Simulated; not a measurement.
# From LDA to G0W0: MgO (4H polytype) (P6_3mc), part 2 of 2

Wanted: the gap of MgO (4H polytype) (P6_3mc) with a many-body correction, and the time that it takes.

LDA, then G0W0 on it, plane waves, PAW. Known limits of the many-body steps: finite bands, screening cutoff and k mesh; no spin-orbit coupling in G0W0; screening cutoff under 40 eV in some runs.

So far. Step 2 (The LDA band structure): Over mesh and path the gap is 3.690 eV, direct, at k = Γ.

The structure was built from a prototype and need not be the compound's stable phase.

In doubt: masses and optical values from hybrid runs of this build are listed as unsure (in some of the runs), which bears on the screening that GW takes from such a start.

## (3) G0W0 on the 6×6×2 mesh

G0W0 replaces the xc potential by a self-energy built once from the orbitals of the start. Levels are corrected in the window of bands that the input names, at points of the mesh.

This step: G0W0 on LDA, plane waves, PAW; PAW set soft_1.

File input.yaml:

```yaml
crystal:
  lattice:
    - [3.2156474705, 0.0, 0.0]
    - [-1.6078237353, 2.7848323991, 0.0]
    - [0.0, 0.0, 10.2832698745]
  atoms:
    - { symbol: Mg, position: [0.0, 0.0, -0.0022218417] }
    - { symbol: Mg, position: [0.3333333333, 0.6666666667, 0.2491126581] }
    - { symbol: Mg, position: [0.0, 0.0, 0.4977781583] }
    - { symbol: Mg, position: [0.6666666667, 0.3333333333, 0.7491126581] }
    - { symbol: O, position: [0.0, 0.0, 0.1892272191] }
    - { symbol: O, position: [0.3333333333, 0.6666666667, 0.4388819645] }
    - { symbol: O, position: [0.0, 0.0, 0.6892272191] }
    - { symbol: O, position: [0.6666666667, 0.3333333333, 0.9388819645] }
kpoints:
  mp_grid: { grid: [6, 6, 2] }
hamiltonian:
  xc: lda
  pseudopotentials: { kind: paw, paw: { folder: soft_1 }, xc_functional: pbe }
scf:
  occupations: { method: fixed }
gw:
  n_empty_bands: 274
  ecut_chi: 120.0
  qp_bands: [v2, c2]
  qp_kpoints: band_edges
  screening: { model: contour_deformation }
```

Command:

```console
$ dft run input.yaml --threads 4 --pin off --max-ram 17510MiB --backend cpu --events-out ev --progress --plain --runs-dir out
```

Numbers of over 12 decimals in the logs are rounded to 6 here.

Log:

```text
[...]
Crystal: 8 atoms, lattice volume = 92.087 Å³
Basis set: ecut = 420 eV, 1823 PW (Γ)
Bands: 40, of which v1, the nominal top of the filled ones, is band 32 counted from 1 (31 counted from 0)
Symmetry: 12 space group operations
[...]
k-points: 14 of 72
[...]
SCF iter   1: F=—  HF=-9839.929460 eV  |F-HF|=—  |Δ(HF+E_count)|=         —  Δρ=6.64e-2  dr2=3.40e0  ethr=3.10e-3  ⟨swp⟩=4.6  Hψ=2092  notcnv=0  defer=79
[...]
SCF iter   9: F=-9838.973807 eV  HF=-9838.973807 eV  |F-HF|=2.55e-11  |Δ(HF+E_count)|=   4.68e-8  Δρ=2.40e-6  dr2=4.77e-9  ethr=1.56e-10  ⟨swp⟩=9.1  Hψ=2136  notcnv=0
SCF 1 converged in 9 iterations: F = -9838.973807 eV  dr2 = 4.77e-9
[...]
NSCF: frozen V_eff on 14 k-points
G₀W₀ screening: q 1/14
[... further progress lines ...]
SCF converged after 9 iterations
Free energy (F): -9838.973807 eV
[...]
Internal energy: -9838.973807 eV  (E = F + TS)
E sigma→0 (E₀):  -9838.973807 eV
Fermi energy:    4.611325 eV
[...]
--- Band table (eV; the first three rows and the last of 14) ---
  k-point 0: bands = [... 28 lower, 4.3725, 4.4797, 4.4797, 4.6113, 8.3017, 10.6519, 10.7592, 13.3453, ... 4 higher]
  k-point 1: bands = [... 28 lower, 4.4453, 4.4453, 4.4453, 4.4453, 9.1441, 9.1441, 12.2688, 12.2688, ... 4 higher]
  k-point 2: bands = [... 28 lower, 4.2568, 4.2715, 4.4653, 4.5495, 9.4860, 11.1724, 11.3271, 13.7028, ... 4 higher]
  k-point 13: bands = [... 28 lower, 4.0130, 4.0130, 4.0663, 4.0663, 12.5470, 12.5470, 13.1681, 13.1681, ... 4 higher]
--- G₀W₀: contour deformation, 6 samples at zero and on the imaginary axis and 2 off it, 72 q-points, 274 empty bands' worth ---
  eigenvalues of the whole cell's RPA ε∞ on this k-mesh (on a slab, of 1 + 4πα/V) = 2.9274, 2.9274, 2.9622; static W/v taken at q = 0 is 0.340444
  gw.qp_kpoints: band_edges: 13 of 14 stored k-points solved, in 1 pass; an edge of the gap read off the rows below is read off those points alone
    valence top: of the k-points left out ik 13 came nearest to being solved in a further pass, in band 32 (counted from 1, as in the quasiparticle table): it holds the edge there only if its correction is more favourable than any solved in that band by at least 0.545 eV; those differ by 0.084 eV
    conduction bottom: of the k-points left out ik 13 came nearest to being solved in a further pass, in band 33 (counted from 1, as in the quasiparticle table): it holds the edge there only if its correction is more favourable than any solved in that band by at least 4.245 eV; those differ by 0.296 eV
    ik  band        ε_KS         Σx   Σc(E_QP)       V_xc       Z   E_QP_lin       E_QP  E_QP is
     0    31      4.4797   -25.7866     4.3941   -20.2625  0.7639     3.3310     3.3497  root
     0    32      4.6113   -25.8559     4.3670   -20.3798  0.7644     3.4846     3.5023  root
     0    33      8.3017    -7.8322    -3.3107   -12.2311  0.8402     9.3992     9.3900  root
     0    34     10.6519    -9.3072    -3.4837   -14.1301  0.8200    12.0101    11.9911  root
     1    31      4.4453   -25.7913     4.4121   -20.2396  0.7636     3.2864     3.3056  root
     1    32      4.4453   -25.7913     4.4121   -20.2396  0.7636     3.2864     3.3056  root
     1    33      9.1441    -9.1078    -3.1915   -13.4663  0.8304    10.3225    10.3111  root
     1    34      9.1441    -9.1078    -3.1915   -13.4663  0.8304    10.3225    10.3111  root
     2    31      4.4653   -25.8743     4.4252   -20.3088  0.7635     3.3059     3.3251  root
     2    32      4.5495   -25.8509     4.3961   -20.3295  0.7639     3.4058     3.4243  root
     2    33      9.4860    -9.3494    -3.2180   -13.7766  0.8277    10.7078    10.6951  root
     2    34     11.1724    -9.1799    -3.5813   -14.1407  0.8162    12.5736    12.5519  root
     3    31      4.4054   -25.8241     4.4364   -20.2355  0.7632     3.2333     3.2532  root
     3    32      4.4054   -25.8241     4.4364   -20.2355  0.7632     3.2333     3.2532  root
     3    33     10.0315    -9.5050    -3.2981   -14.0746  0.8236    11.3182    11.3030  root
     3    34     10.0315    -9.5050    -3.2981   -14.0746  0.8236    11.3182    11.3030  root
     4    31      4.3633   -25.7300     4.4445   -20.1201  0.7627     3.1773     3.1980  root
     4    32      4.3764   -25.8716     4.4596   -20.2482  0.7628     3.1923     3.2127  root
     4    33     11.3730    -8.7131    -3.6583   -13.7523  0.8178    12.7758    12.7538  root
     4    34     11.6126    -6.7743    -3.7978   -11.8650  0.8247    12.9246    12.9054  root
     5    31      4.2856   -25.7736     4.4680   -20.1265  0.7624     3.0854     3.1067  root
     5    32      4.2856   -25.7736     4.4680   -20.1265  0.7624     3.0854     3.1067  root
     5    33     11.4083    -7.9547    -3.6998   -12.9980  0.8213    12.7721    12.7517  root
     5    34     11.4083    -7.9547    -3.6998   -12.9980  0.8213    12.7721    12.7517  root
     6    31      4.2919   -25.7515     4.4801   -20.0874  0.7621     3.0863     3.1080  root
     6    32      4.3220   -25.8492     4.4736   -20.2005  0.7625     3.1259     3.1469  root
     6    33     11.2917    -4.4856    -3.8828    -9.5170  0.8402    12.4539    12.4403  root
     6    34     11.6538    -5.6304    -3.8490   -10.7193  0.8308    12.9107    12.8936  root
     7    31      4.2204   -25.7364     4.4817   -20.0622  0.7620     3.0060     3.0280  root
     7    32      4.2204   -25.7364     4.4817   -20.0622  0.7620     3.0060     3.0280  root
     7    33     11.5571    -5.2683    -3.8500   -10.3258  0.8332    12.7805    12.7646  root
     7    34     11.5571    -5.2683    -3.8500   -10.3258  0.8332    12.7805    12.7646  root
     8    31      4.1694   -25.5066     4.4471   -19.8684  0.7623     2.9563     2.9783  root
     8    32      4.4373   -25.8181     4.4342   -20.2326  0.7631     3.2662     3.2861  root
     8    33     10.9696    -9.5240    -3.5065   -14.4093  0.8171    12.3692    12.3484  root
     8    34     11.7262    -8.0789    -3.7525   -13.2041  0.8163    13.1216    13.0988  root
     9    31      4.3942   -25.8144     4.4437   -20.2111  0.7629     3.2143     3.2346  root
     9    32      4.3942   -25.8144     4.4437   -20.2111  0.7629     3.2143     3.2346  root
     9    33     11.2097    -9.1350    -3.5840   -14.1028  0.8170    12.6151    12.5935  root
     9    34     11.2097    -9.1350    -3.5840   -14.1028  0.8170    12.6151    12.5935  root
    10    31      4.2227   -25.6993     4.4567   -20.0556  0.7621     3.0139     3.0358  root
    10    32      4.2258   -25.6459     4.4745   -19.9786  0.7619     3.0108     3.0329  root
    10    33     11.9031    -5.3678    -3.9090   -10.5089  0.8301    13.1525    13.1351  root
    10    34     12.1082    -6.5219    -3.8706   -11.7134  0.8211    13.4503    13.4291  root
    11    31      4.2604   -25.7028     4.4655   -20.0518  0.7622     3.0532     3.0750  root
    11    32      4.2604   -25.7028     4.4655   -20.0518  0.7622     3.0532     3.0750  root
    11    33     12.0352    -6.1003    -3.8841   -11.2711  0.8242    13.3416    13.3220  root
    11    34     12.0352    -6.1003    -3.8841   -11.2711  0.8242    13.3416    13.3220  root
    12    31      3.9959   -25.3362     4.4897   -19.6133  0.7610     2.7380     2.7627  root
    12    32      4.3148   -25.8502     4.4561   -20.2209  0.7624     3.1208     3.1418  root
    12    33     12.5573    -5.7027    -4.0079   -11.0024  0.8194    13.8707    13.8491  root
    12    34     12.5573    -5.7027    -4.0079   -11.0024  0.8194    13.8707    13.8491  root
```

Run time: 3.3 min. Hardware: 4 threads of Arm Neoverse V1, shared host; peak memory 1.4 GiB.

Numbers from this step:

| Quantity | Value |
| --- | --- |
| bands summed | 306 |
| RPA ε∞ on this mesh (eigenvalues) | 2.927, 2.927, 2.962 |
| plane waves in the screening matrix | 265 |
| q-points in the mesh | 72 |
| G0W0 gap over the corrected points | 5.888 eV |
| k of the valence top | 0, 0, 0 |
| k of the conduction bottom | 0, 0, 0 |
| starting gap on the mesh | 3.690 eV |
| Z at the valence top | 0.7644 |
| Z at the conduction bottom | 0.8402 |
| least direct G0W0 gap over the corrected points | 5.888 eV |

Over 13 of 14 irreducible mesh points the G0W0 gap is 5.888 eV, direct, at k = Γ. The LDA gap of this run on the mesh is 3.690 eV. The two states that bound the G0W0 gap lie that far apart at the start, so the correction of the gap is 5.888 − 3.690 = +2.198 eV. The start of this run differs from the step before in mesh (12×12×2 and 6×6×2).

Labels follow the order of the start: v1 is the top filled band, c1 the lowest empty one; levels that stay degenerate share a row, the window can cut a multiplet, doubted levels are not marked in this list, bands outside the window were not corrected, and the list may be a part of the corrected levels. The levels before and after the correction (eV, zero at the valence-band top of each column):

```tsv
	conduction bottom	valence top
Kohn-Sham	3.69	0.00
G0W0	5.89	0.00
```

```tsv
	level	occupation	energy (eV)
Kohn-Sham	Γ v2	2	-0.132
Kohn-Sham	Γ v1	2	0.000
Kohn-Sham	Γ c1	0	3.690
Kohn-Sham	Γ c2	0	6.041
G0W0	Γ v2	2	-0.153
G0W0	Γ v1	2	0.000
G0W0	Γ c1	0	5.888
G0W0	Γ c2	0	8.489
```

The parts of the quasiparticle energy for the two states that bound the G0W0 gap, in eV on the run's own scale (QP = start + Σx + Σc − Vxc, with Σc at the quasiparticle energy):

```tsv
edge	k	band	start	Σx	Σc	Vxc	Z	QP
valence top	Γ	32	4.611	−25.856	4.367	−20.380	0.764	3.502
conduction bottom	Γ	33	8.302	−7.832	−3.311	−12.231	0.840	9.390
```

## (4) Side by side

Each gap is the least one over the points named; times are wall times on shared hosts, not benchmarks. A G0W0 time includes the run's own self-consistent start. Rows marked * are further runs, not shown as steps, whose inputs differ from the G0W0 step on the same start in the columns given; solver thresholds can differ too.

```tsv
level	mesh	files, cutoff	bands summed, screening	points	gap (eV)	valence top	conduction bottom	least direct gap (eV)	time
LDA	12×12×2	soft_1 PAW, 420 eV	-	mesh and path	3.690	Γ	Γ	3.690	6.6 s
G0W0@LDA*	6×6×2	soft_1 PAW, 420 eV	77, 36 eV	13 of 14 irreducible mesh points	5.830	Γ	Γ	5.830	19 s
G0W0@LDA*	6×6×2	soft_1 PAW, 420 eV	159, 72 eV	13 of 14 irreducible mesh points	5.699	Γ	Γ	5.699	50 s
G0W0@LDA	6×6×2	soft_1 PAW, 420 eV	306, 120 eV	13 of 14 irreducible mesh points	5.888	Γ	Γ	5.888	3.3 min
G0W0@LDA*	6×6×2	soft_1 PAW, 420 eV	306, 120 eV, plasmon pole	13 of 14 irreducible mesh points	5.893	Γ	Γ	5.893	2.7 min
```

## (5) Results

```yaml
lda_gap_over_mesh_and_path: 3.690 eV, direct, at k = Γ
g0w0_lda_gap_over_13_of_14_irreducible_mesh_points: 5.888 eV, direct, at k = Γ
gw_settings: 6×6×2 mesh, 274 empty bands, screening to 120 eV, PAW set soft_1 files
known_limits: finite bands, screening cutoff and k mesh; no spin-orbit coupling in G0W0; screening cutoff under 40 eV in some runs
```

In words: Over 13 of 14 irreducible mesh points the G0W0 gap is 5.888 eV, direct, at k = Γ. The LDA gap of this run on the mesh is 3.690 eV. The two states that bound the G0W0 gap lie that far apart at the start, so the correction of the gap is 5.888 − 3.690 = +2.198 eV. The valence state moves by 3.502 − 4.611 = −1.109 eV and the conduction state by 9.390 − 8.302 = +1.088 eV, on the run's own scale; with 77 bands the edge states move by −0.873 and +1.266 eV, so the split between the edges depends on the bands and cutoff. Both edges that LDA shows over mesh and path lie at k points where levels were corrected. Levels at other points were not corrected, so a lower G0W0 gap elsewhere in the zone is not ruled out. From 77 bands and 36 eV to 306 bands and 120 eV the gap moves by 5.888 − 5.830 = +0.058 eV (rung by rung 5.830, 5.699, 5.888 eV); bands and screening cutoff rise together, so their parts are not told apart. The gap turns back along the series (5.830, 5.699, 5.888 eV), so no line is drawn and the limit is not known. With the plasmon pole model in place of the contour deformation model and all else as in the G0W0@LDA row with 306 bands, the gap differs by 5.893 − 5.888 = +0.005 eV. G0W0 on other starts in this series, not shown as steps and not all at these settings: 6.745 eV on HSE06 (6×6×2, soft_1 PAW, 306 bands, 120 eV) and 6.970 eV on PBE0 (6×6×2, soft_1 PAW, 306 bands, 120 eV). The G0W0 runs are scalar-relativistic. No pair of G0W0 runs that differ in the mesh alone is shown (6×6×2 is a supercell whose nearest images lie 19 Å apart), so the error from the mesh is not known here. G0W0@LDA runs of this series with other atomic data on the same mesh, not shown as steps, give 6.033 eV (hard PAW, 930 eV, 439 bands, screening to 156 eV); where bands and cutoffs differ too, the part of the files is not isolated. A screening cutoff under 40 eV is crude: G0W0@LDA with 77 bands at 36 eV.

[Paths, hosts, dates, memory and timing lines, banners, echoed tables and standing remarks are left out of the program output.]

[Logs are printed without paths, hosts, clocks, repeated set-up lines and the standing remarks that a program may print on its own settings, such as how far it seeks lower states.]

[Runs of the session that timed out or met a known fault of the program may be left out.]

[Cells called generated may have been cut or substituted from an entry of the Crystallography Open Database or the Materials Project.]

[Hosts, paths, dates, database ids (printed as entryN), source tags and the programs' standing remarks are cut or masked in the printed files.]

[Where an RPA ε∞ is given, it is that of the G0W0 mesh and is not shown converged in it. Names of k-points follow the symmetry that the program found, which can be lower than the space group named. Band edges on a path are those of the sampled points; other points can move an edge, and change direct to indirect where valleys lie close.]

[Hybrid gaps are those of their k-mesh and are not shown converged in it.]
